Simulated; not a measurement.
# The stack of 2H-WSe2 under 2H-WSSe, shifted by two thirds of the diagonal under a gate, part 3 of 3

Wanted: Fermi level and gate voltage of the stack of 2H-WSe2 under 2H-WSSe, shifted by two thirds of the diagonal as it is charged.

Plane-wave DFT, LDA, built-in PAW.

So far. Step 7 (Gated layer, added electrons -2×10¹³ per cm², start …): Against the uncharged case this takes -2.06 V.

## (8) Gated layer, added electrons 6×10¹³ per cm²

The input, input.yaml:

```yaml
crystal:
  lattice:
    - [3.2187035471, 0.0, 0.0]
    - [-1.6093517735, 2.787479039, 0.0]
    - [0.0, 0.0, 50.0642577052]
  atoms:
    - { symbol: Se, position: [0.3333333333, 0.6666666667, 0.4034814641] }
    - { symbol: W, position: [0.0, 0.0, 0.4369517514] }
    - { symbol: Se, position: [0.3333333333, 0.6666666667, 0.4704902801] }
    - { symbol: Se, position: [0.0, 0.0, 0.532562198] }
    - { symbol: W, position: [0.6666666667, 0.3333333333, 0.5662641629] }
    - { symbol: S, position: [0.0, 0.0, 0.5965185359] }
  periodic: [true, true, false]
  symmetry: { detect: true }
total_charge: -0.053832
kpoints:
  mp_grid: { grid: [36, 36, 1] }
  band_path:
    path: [[0, 0, 0], [0.5, 0, 0], [0.33333333, 0.33333333, 0], [0, 0, 0]]
    npoints: 16
hamiltonian:
  xc: lda
scf:
  occupations: { method: fermi_dirac, width: 0.05 }
  convergence: { dr2_threshold: 1.0e-10 }
output:
  forces: true
  eigenvalues: true
  dos: { projected: true, e_range: [-3, 3], de: 0.01 }
  write_potential: true
  write_density: true
  volumetric_format: npy
  elf: true
external_charges:
  - { charge: 0, barrier: 10, axis: 3, height: 33.364, sigma: 0.25 }
  - { charge: 0.053832, axis: 3, height: 34.864, sigma: 0.5 }
```

Command:

```
dft run input.yaml --threads 4 --pin off --max-ram 12288MiB --backend cpu --events-out ev --progress --plain --runs-dir out
```

Numbers of over 12 decimals in the logs are rounded to 6 here.

Log:

```text
[...]
Crystal: 6 atoms, lattice volume = 449.180 Å³
Basis set: ecut = 420 eV, 8879 PW (Γ)
Bands: 50, of which v1, the nominal top of the filled ones, is band 41 counted from 1 (40 counted from 0)
Symmetry: 6 space group operations
[...]
k-points: 127 of 1296 (time reversal used)
[...]
--- Band table (eV; the first three rows and the last of 127) ---
  k-point 0: bands = [... 37 lower, -4.4458, -4.4458, -4.0317, -3.4206, -0.7300, -0.7300, -0.4227, -0.4227, ... 5 higher]
  k-point 1: bands = [... 37 lower, -4.4688, -4.4372, -4.0294, -3.4303, -0.7531, -0.7097, -0.4714, -0.4352, ... 5 higher]
  k-point 2: bands = [... 37 lower, -4.5353, -4.4175, -4.0249, -3.4618, -0.8136, -0.6591, -0.6043, -0.4636, ... 5 higher]
  k-point 126: bands = [... 37 lower, -5.9835, -5.8773, -3.7157, -3.3761, -1.9901, -1.4892, -0.7237, -0.6733, ... 5 higher]
[key lines of the parts left out:]
SCF converged after 15 iterations
Free energy (F): -37283.085001 eV
Fermi energy:    -2.031144 eV
```

Run time: 2.4 min. Hardware: 4 threads of Arm Neoverse V2, shared host; peak memory 2.1 GiB.

Running mean over a fixed 2.6 Å (it still follows the layers) of the planar mean; beyond a gate it holds the 10 eV model barrier. Table of electron's electrostatic potential energy less the Fermi level by z:

```
z (Å)  electron's electrostatic potential energy less the Fermi level (eV)
    4                                                                 4.01
    6                                                                 4.01
    8                                                                 4.01
   10                                                                 4.01
   12                                                                 4.01
   14                                                                 4.01
   16                                                                 4.00
   18                                                                 3.47
   20                                                                -4.24
   22                                                                -11.2
   24                                                                -3.17
   26                                                                -2.52
   28                                                                -11.6
   30                                                                -5.86
   32                                                                 2.91
   34                                                                 8.49
   36                                                                 10.1
   38                                                                 10.1
   40                                                                 10.1
   42                                                                 10.1
   44                                                                 10.1
   46                                                                 10.1
```

Against the uncharged case this takes +5.17 V.

## (9) Gated layer, added electrons -6×10¹³ per cm²

Edit input.yaml of step 8 so:

```diff
@@ -14,3 +14,3 @@
   symmetry: { detect: true }
-total_charge: -0.053832
+total_charge: 0.053832
 kpoints:
@@ -35,2 +35,2 @@
   - { charge: 0, barrier: 10, axis: 3, height: 33.364, sigma: 0.25 }
-  - { charge: 0.053832, axis: 3, height: 34.864, sigma: 0.5 }
+  - { charge: -0.053832, axis: 3, height: 34.864, sigma: 0.5 }
```

Log:

```text
[...]
Crystal: 6 atoms, lattice volume = 449.180 Å³
Basis set: ecut = 420 eV, 8879 PW (Γ)
Bands: 50, of which v1, the nominal top of the filled ones, is band 41 counted from 1 (40 counted from 0)
Symmetry: 6 space group operations
[...]
k-points: 127 of 1296 (time reversal used)
[...]
--- Band table (eV; the first three rows and the last of 127) ---
  k-point 0: bands = [... 37 lower, -9.0048, -9.0048, -8.2853, -7.5783, -4.7792, -4.7792, -4.7017, -4.7017, ... 5 higher]
  k-point 1: bands = [... 37 lower, -9.0276, -8.9871, -8.2799, -7.5891, -4.8053, -4.7594, -4.7355, -4.6792, ... 5 higher]
  k-point 2: bands = [... 37 lower, -9.0936, -8.9352, -8.2688, -7.6227, -4.8791, -4.8332, -4.7746, -4.7183, ... 5 higher]
  k-point 126: bands = [... 37 lower, -10.4157, -9.9945, -7.9345, -7.7994, -6.0863, -6.0530, -5.2596, -4.7722, ... 5 higher]
[key lines of the parts left out:]
SCF converged after 16 iterations
Free energy (F): -37282.528081 eV
Fermi energy:    -7.681884 eV
```

The job ended after 2.8 min (4 threads; peak memory 2.1 GiB; 11 min of CPU time).

Against the uncharged case this takes -5.06 V.

## (10) The series together

This step: plane-wave DFT, LDA, built-in PAW; charging by gates.

The potential behind each gate is read from every run and counted from the uncharged case.

Voltage on the gate against the layer's Fermi level, from the uncharged case. Gate voltage against added electrons:

```
added electrons (10¹³ per cm²)  gate voltage (V)
                         -6.00             -5.06
                         -2.00             -2.06
                         -0.50            -0.896
                          0.00                 0
                          0.50             0.930
                          2.00              2.17
                          6.00              5.17
```

Charge step over voltage step between neighbouring densities. Total capacitance against added electrons:

```
added electrons (10¹³ per cm²)  total capacitance (µF/cm²)
                         -4.00                        2.14
                         -1.25                        2.06
                         -0.25                       0.894
                          0.25                       0.862
                          1.25                        1.94
                          4.00                        2.14
```

Work function of the face away from the gate. Table of work function of the far face by added electrons:

```
added electrons (1e13 /cm²)  work function of the far face (eV)
                      -6.00                                5.08
                      -2.00                                5.06
                      -0.50                                5.01
                       0.00                                4.49
                       0.50                                3.98
                       2.00                                3.96
                       6.00                                4.01
```

By hand: 10¹³ electrons per cm² are 0.001 e/Å², which by Gauss's law end a field of 0.181 V/Å. At 6×10¹³ holes per cm² the field towards a gate is 1.086 V/Å, which over the 5 Å from the outer atoms would drop 5.43 V; the run needs 5.06 V.

## (11) A changed input: scf.occupations.width = 0.025

This step: plane-wave DFT, LDA, built-in PAW.

A run with a changed input: it repeats the earlier run at 0.5 × 10¹³ added electrons per cm² with scf.occupations.width from 0.05 to 0.025.

input.yaml, the sections that differ from step 9:

```yaml
total_charge: -0.004486
kpoints:
  mp_grid: { grid: [36, 36, 1] }
scf:
  occupations: { method: fermi_dirac, width: 0.025 }
  convergence: { dr2_threshold: 1.0e-10 }
output:
  forces: true
  eigenvalues: true
  write_potential: true
  write_density: true
  volumetric_format: npy
external_charges:
  - { charge: 0, barrier: 10, axis: 3, height: 33.364, sigma: 0.25 }
  - { charge: 0.004486, axis: 3, height: 34.864, sigma: 0.5 }
# crystal, hamiltonian: as in step 9
```

Log:

```text
[...]
Crystal: 6 atoms, lattice volume = 449.180 Å³
Basis set: ecut = 420 eV, 8879 PW (Γ)
Bands: 50, of which v1, the nominal top of the filled ones, is band 41 counted from 1 (40 counted from 0)
Symmetry: 6 space group operations
[...]
k-points: 127 of 1296 (time reversal used)
[...]
SCF iter   1: F=—  HF=-37283.731664 eV  |F-HF|=—  |Δ(HF+E_count)|=         —  Δρ=1.82e-2  dr2=2.64e0  ethr=3.10e-3  ⟨swp⟩=19.5  Hψ=44065  notcnv=0
[...]
SCF iter  16: F=-37282.971939 eV  HF=-37282.971939 eV  |F-HF|=1.02e-10  |Δ(HF+E_count)|=  5.09e-11  Δρ=5.49e-8  dr2=8.83e-11  ethr=1.00e-12  ⟨swp⟩=9.9  Hψ=39817  notcnv=0
SCF 1 converged in 16 iterations: F = -37282.971939 eV  dr2 = 8.83e-11
[...]
SCF converged after 16 iterations
Free energy (F): -37282.971939 eV
[...]
Internal energy: -37282.971488 eV  (E = F + TS)
E sigma→0 (E₀):  -37282.971714 eV
Entropy (-TS):   -0.000451 eV (-0.075 meV/atom)
Fermi energy:    -4.049976 eV
[...]
--- Forces (eV/Å), atoms and charges each counted from 1 ---
  atom   1  Se    -0.00000000     0.00000000    -0.00135190
  atom   2  W      0.00000000     0.00000000     0.00233978
  atom   3  Se     0.00000000     0.00000000     0.00039845
  atom   4  Se     0.00000000     0.00000000    -0.00587837
  atom   5  W      0.00000000     0.00000000     0.00519758
  atom   6  S     -0.00000000     0.00000000    -0.00576642
  external charge   1     0.00000000     0.00000000     0.00441667
  external charge   2     0.00000000     0.00000000    -0.00020283
  max |Σ_I F_I| component, the external charges' with the atoms': 8.47e-4 eV/Å
--- Band table (eV; the first three rows and the last of 127) ---
  k-point 0: bands = [... 37 lower, -6.5584, -6.5584, -5.9436, -5.3092, -2.5019, -2.5019, -2.2918, -2.2918, ... 5 higher]
  k-point 1: bands = [... 37 lower, -6.5813, -6.5444, -5.9396, -5.3198, -2.5238, -2.4799, -2.3258, -2.2891, ... 5 higher]
  k-point 2: bands = [... 37 lower, -6.6476, -6.5084, -5.9315, -5.3536, -2.5821, -2.4217, -2.4211, -2.3934, ... 5 higher]
  k-point 126: bands = [... 37 lower, -7.9764, -7.7669, -5.5212, -5.4890, -3.7948, -3.6047, -2.8209, -2.4868, ... 5 higher]
```

Elapsed: 2.4 min, on 4 threads; peak memory 2.1 GiB; 9.5 min of CPU time.

Numbers from this step:

```yaml
energy_at_zero_smearing: -37282.9717 eV
potential_beyond_the_upper_barrier_and_gate_less_the_barrier_from_the_fermi_level: 4.206 eV
```

```
                                                                                quantity  this run  earlier run  difference
potential beyond the upper barrier and gate, less the barrier, from the Fermi level (eV)     4.206        4.293      -0.087
```

It moves by -0.0868 eV.

## (12) Varying the input

An input spoilt on purpose, to show how the run answers: it repeats the earlier run at 0.5 × 10¹³ added electrons per cm² with accuracy to 2.5, and scf.max_iter set to 50.

Edit input.yaml of step 11 so:

```diff
@@ -20,4 +20,5 @@
 scf:
-  occupations: { method: fermi_dirac, width: 0.025 }
+  occupations: { method: fermi_dirac, width: 0.05 }
   convergence: { dr2_threshold: 1.0e-10 }
+  max_iter: 50
 output:
@@ -31 +32,2 @@
   - { charge: 0.004486, axis: 3, height: 34.864, sigma: 0.5 }
+accuracy: 2.5
```

Log:

```text
Error: YAML parse error: error: line 33 column 1: unknown variant `2.5`, expected one of low, medium, high
  --> <input>:33:1
   |
31 |   - { charge: 0, barrier: 10, axis: 3, height: 33.364, sigma: 0.2…
32 |   - { charge: 0.004486, axis: 3, height: 34.864, sigma: 0.5 }
33 | accuracy: 2.5
   | ^ unknown variant `2.5`, expected one of low, medium, high
```

Elapsed: 0.02 s, on 4 threads; peak memory 0.022 GiB.

The input was rejected at the start.

The program's message: “Error: YAML parse error: error: line 33 column 1: unknown variant `2.5`, expected one of low, medium, high”

The fault put into the input: a value of the wrong type.

## (13) Results

| Quantity | Value |
| --- | --- |
| gap with uncharged gates | 1.29 eV |
| gate voltage at 6×10¹³ holes per cm² | -5.06 V |
| gate voltage at 6×10¹³ electrons per cm² | +5.17 V |
| total capacitance near 4×10¹³ holes per cm² | 2.14 µF/cm² |

In words: Putting 6×10¹³ holes per cm² on the layer takes -5.06 V on the gate; how far the Fermi level moves against the bands is taken for single layers without spin and with an even electron count alone. Between the first holes and the first electrons the voltage runs over 1.83 V: the drop across the plates for that charge, plus the way of the Fermi level through the region of the 1.29 eV gap. The zero of the voltage lies where the smearing puts the uncharged Fermi level. Plates 5 Å apart would give 1.77 µF/cm² in vacuum; the computed total runs from 0.86 to 2.14 µF/cm². A value over that of the plates means that the screening charge has its centre outside the outer atoms; a low density of states works the other way. Few carriers sample few k-points, so the slopes at the lowest densities depend on the mesh and on the temperature. The gates are charged sheets behind model barriers, not atoms. Spin-orbit coupling is left out, which matters for the bands of elements this heavy.

[Logs are printed without paths, hosts, clocks, repeated set-up lines and the standing remarks that a program may print on its own settings, such as how far it seeks lower states.]

[Hosts, paths, dates, database ids (printed as entryN), source tags and the programs' standing remarks are cut or masked in the printed files.]

[Maps of the electrostatic potential energy from the program leave out the sawtooth potential of an applied field or a dipole correction, so their vacuum need not be flat; planar profiles and work functions include it.]
